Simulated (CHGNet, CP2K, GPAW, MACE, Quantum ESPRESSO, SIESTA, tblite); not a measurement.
## GPAW on random zinc-blende (B, In, Al)As solid solution (64 atoms): settings against a plane-wave reference

Aim: run random zinc-blende (B, In, Al)As solid solution (64 atoms) in GPAW and see how near its forces come to a plane-wave reference.

Calculated with GPAW 26.7.0; the method is named at each step.

### 1. The starting structure

The cell holds 64 atoms: 11 Al, 32 As, 10 B and 11 In. Cell: a = 10.998 Å, b = 10.998 Å, c = 10.998 Å, α = 90.0°, β = 90.0°, γ = 90.0°. Zinc-blende lattice (a = 5.499 Å, the mean of the end members), 2 x 2 x 2 cells, metal sites filled at random with 10 B, 11 In, 11 Al; every coordinate displaced by a Gaussian of 0.02 Å. Then every atom was moved at random, 0.05 Å r.m.s. a Cartesian component.

The yardstick, on the same geometry:

* method: Kohn-Sham DFT, PBE, SSSP efficiency 1.3.0 pseudopotentials, plane waves (Quantum ESPRESSO 7.5); sssp-pbe-1.3.0-efficiency, cutoffs 50/400 Ry, Γ point
* r.m.s. force component: 1.83 eV/Å
* longest force: 7.152 eV/Å
* pressure: 11.62 GPa
* gap (highest filled to lowest empty level): 0.8028 eV
* time: 2.6 min on 4 MPI ranks of Arm Neoverse V1, shared host
* CPU time: 10 min

### 2. PBE, LCAO dzp, h 0.2 Å

Method: Kohn-Sham DFT, PBE, PAW, atomic orbitals (dzp).

The input, run.py:

```python
import numpy as np
from ase.io import read
from gpaw import GPAW, FermiDirac

atoms = read("structure.xyz")
atoms.calc = GPAW(
    mode="lcao",
    basis="dzp",
    h=0.2,
    xc="PBE",
    kpts={"size": (1, 1, 1), "gamma": True},
    occupations=FermiDirac(0.05),
    maxiter=200,
    symmetry={"point_group": False},
    txt="gpaw.txt",
)
energy = atoms.get_potential_energy(force_consistent=True)
forces = atoms.get_forces()
print(f"energy {energy:.6f} eV")
print("forces (eV/A)")
for i, (a, f) in enumerate(zip(atoms, forces)):
    print(f"{i:4d} {a.symbol:2s} {f[0]:10.5f} {f[1]:10.5f} {f[2]:10.5f}")
print(f"Fermi level {atoms.calc.get_fermi_level():.4f} eV")
for k in range(len(atoms.calc.get_ibz_k_points())):
    for s in range(atoms.calc.get_number_of_spins()):
        e = atoms.calc.get_eigenvalues(kpt=k, spin=s)
        n = np.searchsorted(e, atoms.calc.get_fermi_level())
        print(f"k {k} spin {s} levels about the Fermi level:", np.round(e[max(n - 6, 0):n], 4).tolist(), "|", np.round(e[n:n + 6], 4).tolist())
```

The input, structure.xyz:

```xyz
64
Lattice="10.99800 0.00000 0.00000 0.00000 10.99800 0.00000 0.00000 0.00000 10.99800" Properties=species:S:1:pos:R:3 pbc="T T T"
Al 10.99481 0.11977 10.96710
As 1.36804 1.39565 1.37343
B 0.02365 2.73399 2.76490
As 1.35308 4.06981 4.12502
B 2.77315 10.99778 2.70001
As 4.08114 1.36188 4.17517
In 2.67284 2.61323 0.02552
As 4.11193 4.04880 1.30755
B 0.01452 0.03244 5.51099
As 1.36309 1.51706 6.91576
B 10.96248 2.87565 8.28556
As 1.38784 4.17462 9.56100
Al 2.72893 10.88780 8.20561
As 4.14570 1.31052 9.61434
Al 2.67097 2.68461 5.53309
As 4.07201 4.13261 6.84955
Al 0.02848 5.57698 0.07930
As 1.43194 6.90168 1.30359
In 0.02156 8.30602 2.73443
As 1.38366 9.69408 4.06739
In 2.84760 5.50274 2.73454
As 4.12854 6.81810 4.13206
B 2.80537 8.30019 0.08479
As 4.11424 9.57332 1.32933
B 10.93168 5.49273 5.52979
As 1.40170 6.95470 6.80039
Al 10.98018 8.29887 8.18185
As 1.35693 9.58685 9.71277
B 2.73916 5.56763 8.15359
As 4.15328 6.96767 9.62567
In 2.77710 8.30558 5.46491
As 4.12832 9.59279 6.91565
Al 5.49647 10.96886 10.98821
As 6.78786 1.47989 1.23947
Al 5.49427 2.73509 2.87180
As 6.91136 4.24897 4.17627
Al 8.28039 10.93003 2.75346
As 9.65525 1.31514 4.15240
B 8.26621 2.85607 0.01397
As 9.57244 4.09335 1.38773
Al 5.50824 10.99151 5.46535
As 6.93512 1.38190 6.93424
B 5.42520 2.72772 8.22826
As 6.82404 4.18089 9.65096
In 8.19087 10.94433 8.21507
As 9.71486 1.36045 9.63392
Al 8.28215 2.80097 5.46227
As 9.67879 4.01977 6.91290
In 5.51396 5.52155 10.93861
As 6.81634 6.91114 1.40686
In 5.47524 8.17569 2.84364
As 6.94260 9.61874 4.04935
In 8.24003 5.45864 2.75995
As 9.50887 6.88486 4.17264
B 8.20748 8.34308 0.03013
As 9.60532 9.66119 1.30909
[... 4 atom lines left out ...]
Al 8.16909 5.47887 8.33747
As 9.62479 6.89036 9.69848
In 8.28435 8.19384 5.45116
As 9.58399 9.61203 6.88453
```

Command:

```sh
OMP_NUM_THREADS=1 python run.py > output.txt
```

Log:

```text
energy -253.273059 eV
forces (eV/A)
   0 Al    0.72225   -1.61965    1.05259
   1 As   -2.64638   -2.62334    6.03483
   2 B    -0.13889   -0.15160    0.10010
   3 As   -3.39504    0.02932    0.24583
   4 B    -0.42576    0.07954    0.09543
   5 As   -1.14834   -1.59101   -1.62394
   6 In    1.46294    2.20685   -2.66953
   7 As    1.73685   -0.81129    1.35806
   8 B    -0.01765    0.34072   -0.07613
   9 As   -3.37707   -2.17286    1.37722
  10 B     0.56446   -0.52275   -0.07030
  11 As   -0.96108    1.03141   -2.74548
  12 Al   -0.68222    1.32343    0.74987
  13 As    1.67615    0.28352   -3.02760
  14 Al    0.64256    1.05269   -0.68623
  15 As   -0.83804   -0.95765    3.49701
  16 Al   -0.45293   -1.27099   -1.07675
  17 As    1.98583    1.89630   -1.63920
  18 In   -0.90740   -1.30507   -0.29097
  19 As    0.58514    5.08995    0.63378
  20 In   -1.91033   -1.24278   -0.91347
  21 As   -1.01426    0.85806    1.22259
  22 B    -0.50534   -0.38302   -0.75414
  23 As   -3.27571    0.94409   -0.08419
[...]
56 In   -0.99127    0.34483    2.67626
  57 As    1.07660   -0.00759    0.19754
  58 In    1.10337   -0.09676    0.40716
  59 As    0.14184   -2.63058    4.67606
  60 Al    2.08268   -0.17803   -0.44154
  61 As   -1.68058    1.51778    0.50339
  62 In   -2.54698    1.78676    2.94445
  63 As    3.89247    1.32819   -2.28027
Fermi level 6.3324 eV
k 0 spin 0 levels about the Fermi level: [4.7964, 4.8294, 4.9053, 5.834, 5.8479, 5.8953] | [6.7484, 6.878, 6.9428, 7.0276, 7.0679, 7.1029]
```

gpaw.txt:

```text
Input parameters:
  mode=LCAO(),
  basis={'default': 'dzp'},
  h=0.2,
  kpts=MonkhorstPack(size=(1, 1, 1), gamma=True),
  maxiter=200,
  occupations=Occupations(name='fermi-dirac', width=0.05, fixmagmom=False),
  symmetry=Symmetry(point_group=False),
  xc=XC(name='PBE')
Unit cell  # Å
| periodic |         x |         y |         z |   lengths |    angles |
|----------|-----------|-----------|-----------|-----------|-----------|
|      yes | 10.998000 |  0.000000 |  0.000000 | 10.998000 | 90.000000 |
|      yes |  0.000000 | 10.998000 |  0.000000 | 10.998000 | 90.000000 |
|      yes |  0.000000 |  0.000000 | 10.998000 | 10.998000 | 90.000000 |
Number of symmetries: 1
Symmetry operations  # r_c * U_cc + t_c -> r_c
|   | kind |            matrix            |
|---|------|------------------------------|
| 0 |  E   |  1, 0, 0,  0, 1, 0,  0, 0, 1 |
BZ-sampling:
  Number of BZ points: 1
  Number of IBZ points: 1
  Monkhorst-Pack size: [1, 1, 1]
  Monkhorst-Pack shift: [0, 0, 0]
[... lines left out ...]
  MSR1-Mixer
occupation numbers:
  Fermi-Dirac:
    width: 0.0500  # eV
FastPoissonSolver using
    Stencil: 6*3+1=19 point O(h^6) finite-difference Laplacian
xc functional:
  name: PBE with 2 nearest neighbor stencil
interpolation: tri-quintic # 5. degree polynomial
convergence criteria:
- Maximum [total energy] change in last 3 cyles: 0.0005 eV / valence electron
- Maximum integral of absolute [dens]ity change: 0.0001 electrons / valence electron
- Maximum integral of absolute [eigenst]ate change: 4e-08 eV^2 / valence electron
maximum number of iterations: 200
SCF iterations
|iter     |      energy | eigst |  dens |
|---------|-------------|-------|-------|
|iter:   1| -255.819144 |      c|       |
|iter:   2| -255.220517 |      c| -1.08 |
|iter:   3| -254.060241 |      c| -1.10 |
|iter:   4| -255.706114 |      c| -1.63 |
|iter:   5| -253.286045 |      c| -1.62 |
|iter:   6| -253.274364 |      c| -2.38 |
|iter:   7| -253.273673c|      c| -2.67 |
|iter:   8| -253.272883c|      c| -3.24 |
|iter:   9| -253.272804c|      c| -3.61 |
|iter:  10| -253.272792c|      c| -3.92 |
|iter:  11| -253.272794c|      c| -4.30c|
Converged in 11 steps
Energy contributions relative to reference atoms: (reference = -3807157.323052)
Energy contributions:
  Kinetic:         936.902535
  Coulomb:        -805.856504
  Zero:              0.984815
  External:          0.000000
  Xc:             -385.303374
  Entropy:          -0.000531
  Spinorbit:         0.000000
  ----------------------------
  Free energy:    -253.273059
  Extrapolated:   -253.272794
dipole moment: (-18.486633, 91.731580, -31.441695)  # |e|*Ang
Fermi level: 6.332
Eigenvalues  # (at kpt = [0.000, 0.000, 0.000])
| band index |      eig [eV] | occ [0-2] |
|------------|---------------|-----------|
|          0 |        -9.905 |     2.000 |
|        ... |               |           |
|        175 |         4.732 |     2.000 |
|        176 |         4.761 |     2.000 |
[...]
|        190 |         7.195 |     0.000 |
|        ... |               |           |
|        223 |        10.001 |     0.000 |
Gap: 0.853 eV
Transition (v -> c):
  (s=0, k=0, n=182, [0.00, 0.00, 0.00]) -> (s=0, k=0, n=183, [0.00, 0.00, 0.00])
No difference between direct/indirect transitions
```

Hardware: 1 thread of Arm Neoverse V1, shared host.

Banners, paths, timers and routine set-up lines are dropped from the logs unmarked, and long logs keep their key lines alone; longer cuts are marked.

Numbers from this run, and their distance from the reference:

* r.m.s. force component: 1.87 eV/Å
* r.m.s. difference of force components: 52.83 meV/Å
* longest difference of force vectors: 218.4 meV/Å
* force difference over r.m.s. force: 2.887 %
* slope of forces against the reference's: 1.022
* correlation of force components: 0.9998
* gap (highest filled to lowest empty level): 0.8531 eV
* gap difference: 0.0503 eV

Length of the force difference by element (eV/Å):

```tsv
element	atoms	mean	most
Al	11	0.074	0.13
As	32	0.10	0.22
B	10	0.034	0.050
In	11	0.066	0.11
```

Levels nearest the highest filled one (eV from it): -1.10, -1.07, -0.99, -0.06, -0.05, 0.00, 0.85, 0.98, 1.05, 1.13, 1.17, 1.21.

A closer look about As54, which bears the longest force: 9 atoms, nearest first, numbered in the order of the input, with positions taken from that point.

```tsv
atom	x	y	z	distance (Å)	bonds	Fx	Fy	Fz (eV/Å)
As54	0.00	0.00	0.00	0.00	4	6.10	-3.93	-0.56
In63	-1.22	1.31	1.28	2.20	4	-2.55	1.79	2.94
In53	-1.27	-1.43	-1.41	2.37	4	0.42	1.32	-1.55
B25	1.42	-1.39	1.36	2.41	4	0.32	-0.23	-0.02
In19	1.51	1.42	-1.44	2.52	4	-0.91	-1.31	-0.29
As36	-2.60	-2.64	0.00	3.70	4	0.13	-5.16	-0.47
As52	-2.57	2.73	-0.12	3.75	4	-0.94	2.08	1.13
As58	-2.63	-0.11	2.75	3.81	4	1.08	-0.01	0.20
As64	0.08	2.73	2.71	3.85	4	3.89	1.33	-2.28
```

Atoms are counted from 1 here, from 0 in the log.

Forces lie 2.9 % from the reference's.

### 3. PBE, plane waves 550 eV

Method: Kohn-Sham DFT, PBE, PAW, plane waves.

run.py, as its differences from that of step 2:

```diff
@@ -2,3 +2,4 @@
 from ase.io import read
-from gpaw import GPAW, FermiDirac
+from gpaw import GPAW, FermiDirac, PW
+from ase.parallel import parprint as print
 
@@ -6,5 +7,3 @@
 atoms.calc = GPAW(
-    mode="lcao",
-    basis="dzp",
-    h=0.2,
+    mode=PW(550),
     xc="PBE",
@@ -14,2 +13,3 @@
     symmetry={"point_group": False},
+    nbands=404,
     txt="gpaw.txt",
@@ -22,2 +22,6 @@
     print(f"{i:4d} {a.symbol:2s} {f[0]:10.5f} {f[1]:10.5f} {f[2]:10.5f}")
+stress = -atoms.get_stress(voigt=False) * 160.21766
+print("stress (GPa, compression positive)")
+for row in stress:
+    print(" ".join(f"{x:10.4f}" for x in row))
 print(f"Fermi level {atoms.calc.get_fermi_level():.4f} eV")
```

structure.xyz is that of step 2.

Log:

```text
energy -263.128827 eV
forces (eV/A)
   0 Al    0.69427   -1.55659    1.00640
   1 As   -2.54601   -2.51401    5.81950
   2 B    -0.13392   -0.16048    0.11238
   3 As   -3.29799    0.00818    0.23187
   4 B    -0.43516    0.06292    0.08783
   5 As   -1.09963   -1.52930   -1.57288
   6 In    1.40128    2.10906   -2.55633
   7 As    1.68042   -0.79281    1.32348
   8 B    -0.01315    0.35374   -0.10050
   9 As   -3.24990   -2.09741    1.31918
  10 B     0.52860   -0.49143   -0.07607
  11 As   -0.94881    0.99807   -2.67011
  12 Al   -0.65151    1.27327    0.71971
  13 As    1.63903    0.26466   -2.93356
  14 Al    0.59697    1.00753   -0.64820
  15 As   -0.82166   -0.93639    3.40661
  16 Al   -0.42398   -1.20968   -1.05324
  17 As    1.90247    1.82349   -1.61365
  18 In   -0.86478   -1.23216   -0.27977
  19 As    0.55851    4.92362    0.60249
  20 In   -1.83281   -1.19156   -0.86331
  21 As   -0.98582    0.80791    1.16160
  22 B    -0.47772   -0.35396   -0.73323
  23 As   -3.20226    0.92594   -0.11167
[...]
56 In   -0.95842    0.31407    2.58177
  57 As    1.06142   -0.03323    0.23681
  58 In    1.04298   -0.08887    0.39486
  59 As    0.15302   -2.53516    4.53876
  60 Al    1.99267   -0.16292   -0.43138
  61 As   -1.62993    1.45502    0.49254
  62 In   -2.42536    1.70788    2.81952
  63 As    3.80192    1.28721   -2.18145
stress (GPa, compression positive)
   11.2100    -0.3937    -1.2526
   -0.3937    11.0350     0.1920
   -1.2526     0.1920    11.6073
Fermi level 6.3003 eV
k 0 spin 0 levels about the Fermi level: [4.7877, 4.822, 4.8909, 5.8283, 5.8412, 5.8897] | [6.6906, 6.8132, 6.8772, 6.9824, 7.0252, 7.0478]
```

gpaw.txt:

```text
Input parameters:
  mode=PW(ecut=550.0),
  kpts=MonkhorstPack(size=(1, 1, 1), gamma=True),
  maxiter=200,
  nbands=404,
  occupations=Occupations(name='fermi-dirac', width=0.05, fixmagmom=False),
  symmetry=Symmetry(point_group=False),
  xc=XC(name='PBE')
Diagonalizing LCAO Hamiltonian
Converting LCAO to pw mode
        .------------Al------------.
       /|                          |
[... lines left out ...]
  Converge bands: occupied
[... lines left out ...]
  Fermi-Dirac:
[... lines left out ...]
convergence criteria:
- Maximum [total energy] change in last 3 cyles: 0.0005 eV / valence electron
[... lines left out ...]
Converged in 15 steps
[... lines left out ...]
  Free energy:    -263.128827
[... lines left out ...]
Fermi level: 6.300
[... lines left out ...]
| band index |      eig [eV] | occ [0-2] |
|------------|---------------|-----------|
|          0 |        -9.761 |     2.000 |
|        ... |               |           |
|        175 |         4.725 |     2.000 |
|        176 |         4.750 |     2.000 |
[...]
|        ... |               |           |
[...]
Gap: 0.801 eV
Transition (v -> c):
  (s=0, k=0, n=182, [0.00, 0.00, 0.00]) -> (s=0, k=0, n=183, [0.00, 0.00, 0.00])
No difference between direct/indirect transitions
Stress tensor  # eV/Ang^3
|         x |         y |         z |
|-----------|-----------|-----------|
[...]
|  0.002457 | -0.068875 | -0.001199 |
|  0.007818 | -0.001199 | -0.072447 |
```

Numbers from this run, and their distance from the reference:

- r.m.s. force component: 1.806 eV/Å
- r.m.s. difference of force components: 35.22 meV/Å
- longest difference of force vectors: 150.1 meV/Å
- force difference over r.m.s. force: 1.925 %
- slope of forces against the reference's: 0.9868
- correlation of force components: 0.9999
- gap (highest filled to lowest empty level): 0.8009 eV
- gap difference: -0.0019 eV
- pressure: 11.28 GPa
- pressure difference: -0.3332 GPa

Against the first run (2.9 %), the force difference from the reference is 1.9 %.

### 4. LDA, LCAO dzp, h 0.2 Å

Method: Kohn-Sham DFT, LDA, PAW, atomic orbitals (dzp).

run.py, as its differences from that of step 3:

```diff
@@ -2,4 +2,3 @@
 from ase.io import read
-from gpaw import GPAW, FermiDirac, PW
-from ase.parallel import parprint as print
+from gpaw import GPAW, FermiDirac
 
@@ -7,4 +6,6 @@
 atoms.calc = GPAW(
-    mode=PW(550),
-    xc="PBE",
+    mode="lcao",
+    basis="dzp",
+    h=0.2,
+    xc="LDA",
     kpts={"size": (1, 1, 1), "gamma": True},
@@ -13,3 +14,2 @@
     symmetry={"point_group": False},
-    nbands=404,
     txt="gpaw.txt",
@@ -22,6 +22,2 @@
     print(f"{i:4d} {a.symbol:2s} {f[0]:10.5f} {f[1]:10.5f} {f[2]:10.5f}")
-stress = -atoms.get_stress(voigt=False) * 160.21766
-print("stress (GPa, compression positive)")
-for row in stress:
-    print(" ".join(f"{x:10.4f}" for x in row))
 print(f"Fermi level {atoms.calc.get_fermi_level():.4f} eV")
```

structure.xyz is that of step 3.

Log:

```text
energy -298.381708 eV
forces (eV/A)
   0 Al    0.69214   -1.55905    1.00206
   1 As   -2.43038   -2.41003    5.64990
   2 B    -0.11537   -0.14148    0.10003
   3 As   -3.17658    0.08785    0.15692
   4 B    -0.43194    0.07277    0.10611
   5 As   -1.08088   -1.52711   -1.54859
   6 In    1.42686    2.12695   -2.52107
   7 As    1.57118   -0.67026    1.26203
   8 B    -0.04853    0.34496   -0.10648
   9 As   -3.22330   -2.07751    1.28071
  10 B     0.54844   -0.49691   -0.10330
  11 As   -0.88431    0.88860   -2.56601
[...]
59 As    0.14580   -2.51296    4.29764
  60 Al    1.96592   -0.16476   -0.40648
  61 As   -1.62208    1.44276    0.49841
  62 In   -2.42037    1.70110    2.78378
  63 As    3.55909    1.26438   -2.18988
Fermi level 6.0085 eV
k 0 spin 0 levels about the Fermi level: [4.5124, 4.5421, 4.6214, 5.5494, 5.5635, 5.6099] | [6.3844, 6.5345, 6.5948, 6.6463, 6.688, 6.7346]
```

gpaw.txt:

```text
Input parameters:
  mode=LCAO(),
  basis={'default': 'dzp'},
  h=0.2,
  kpts=MonkhorstPack(size=(1, 1, 1), gamma=True),
  maxiter=200,
  occupations=Occupations(name='fermi-dirac', width=0.05, fixmagmom=False),
  symmetry=Symmetry(point_group=False),
  xc=XC(name='LDA')
Unit cell  # Å
[... lines left out ...]
  Fermi-Dirac:
[... lines left out ...]
convergence criteria:
- Maximum [total energy] change in last 3 cyles: 0.0005 eV / valence electron
[... lines left out ...]
Converged in 11 steps
[... lines left out ...]
  Free energy:    -298.381708
[... lines left out ...]
Fermi level: 6.009
[... lines left out ...]
|          0 |       -10.167 |     2.000 |
|        ... |               |           |
|        175 |         4.449 |     2.000 |
|        176 |         4.478 |     2.000 |
[...]
|        190 |         6.846 |     0.000 |
|        ... |               |           |
|        223 |         9.648 |     0.000 |
Gap: 0.774 eV
Transition (v -> c):
  (s=0, k=0, n=182, [0.00, 0.00, 0.00]) -> (s=0, k=0, n=183, [0.00, 0.00, 0.00])
No difference between direct/indirect transitions
```

Hardware: 1 thread.

Numbers from this run, and their distance from the reference:

```
r.m.s. force component                           : 1.748 eV/Å
r.m.s. difference of force components            : 108.3 meV/Å
longest difference of force vectors              : 368.9 meV/Å
force difference over r.m.s. force               : 5.92 %
slope of forces against the reference's          : 0.9544
correlation of force components                  : 0.9992
gap (highest filled to lowest empty level) : 0.7745 eV
gap difference                                   : -0.0283 eV
```

Against the first run (2.9 %), the force difference from the reference is 5.9 %; the model has changed, so this is no error of the program alone.

The difference per atom is largest on As (0.23 eV/Å on average, against 0.078 on In).

(Continued in part 2 of 2.)

[Also dropped from logs without a mark: logging warnings of Python, and SIESTA's first energy breakdown and zero terms.]

[Logs are printed without paths, hosts, clocks, repeated set-up lines and the standing remarks that a program may print on its own settings, such as how far it seeks lower states.]

[Hosts, paths, dates, database ids (printed as entryN), source tags and the programs' standing remarks are cut or masked in the printed files.]
